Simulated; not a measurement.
### Hybrid functionals on diamond-structure Si, size series (64 atoms)

The cell holds 64 atoms: 64 Si. Its edges and angles: a = 10.862 Å, b = 10.862 Å, c = 10.862 Å, α = 90.0°, β = 90.0°, γ = 90.0°. It derives from Si (diamond-structure), repeated 2×2×2. diamond-structure Si (a = 5.431 A), 2 x 2 x 2 conventional cells; every coordinate displaced by a Gaussian of 0.05 A.

| Item | Value |
| --- | --- |
| method | Kohn-Sham DFT, PBE, PAW (set soft_2), plane waves (and 7 further levels or steps) |
| program | unnamed code |
| settings of one run | cutoff 420 eV, 1×1×1 k-mesh, fixed occupations, threads 4, repeats 1×1×1, PAW set soft 2 |
| cost | 8 runs, 8.7 min in all on 4 threads of Arm Neoverse V2, shared host (the runs of this entry) |
| notes | One k-point samples the zone, so gaps and level spacings can miss the band edges. The geometry was built by rule, was displaced at random and isn’t relaxed at this level: its force components are 0.81 eV/Å r.m.s. Only the Γ point is sampled, in a cell whose shortest periodic width is 11 Å. |
| free energy per atom | -635.6525 eV/atom |
| density | 2.329 g/cm³ |
| pressure | 3.438 GPa |
| r.m.s. force component | 0.8084 eV/Å |
| spacing of highest filled and lowest empty level | 0.4435 eV |
| wall time of the 8 DFT runs | 8.7 min |

In order of size, the gap is 0.331 eV (PBEsol), 0.336 eV (LDA), 0.444 eV (PBE), 0.626 eV (r2SCAN), 1.04 eV (HSE06), 1.70 eV (B3LYP) and 1.73 eV (PBE0). Among the changes of functional, dispersion, potentials or spin set against this reference that can be judged, functional B3LYP moves the forces most, by 57 meV/Å r.m.s. (7.0 %). Left aside here: functional HSE06, support functions (52 meV/Å).

[Hosts, paths, dates, database ids (printed as entryN), source tags and the programs' standing remarks are cut or masked in the printed files.]
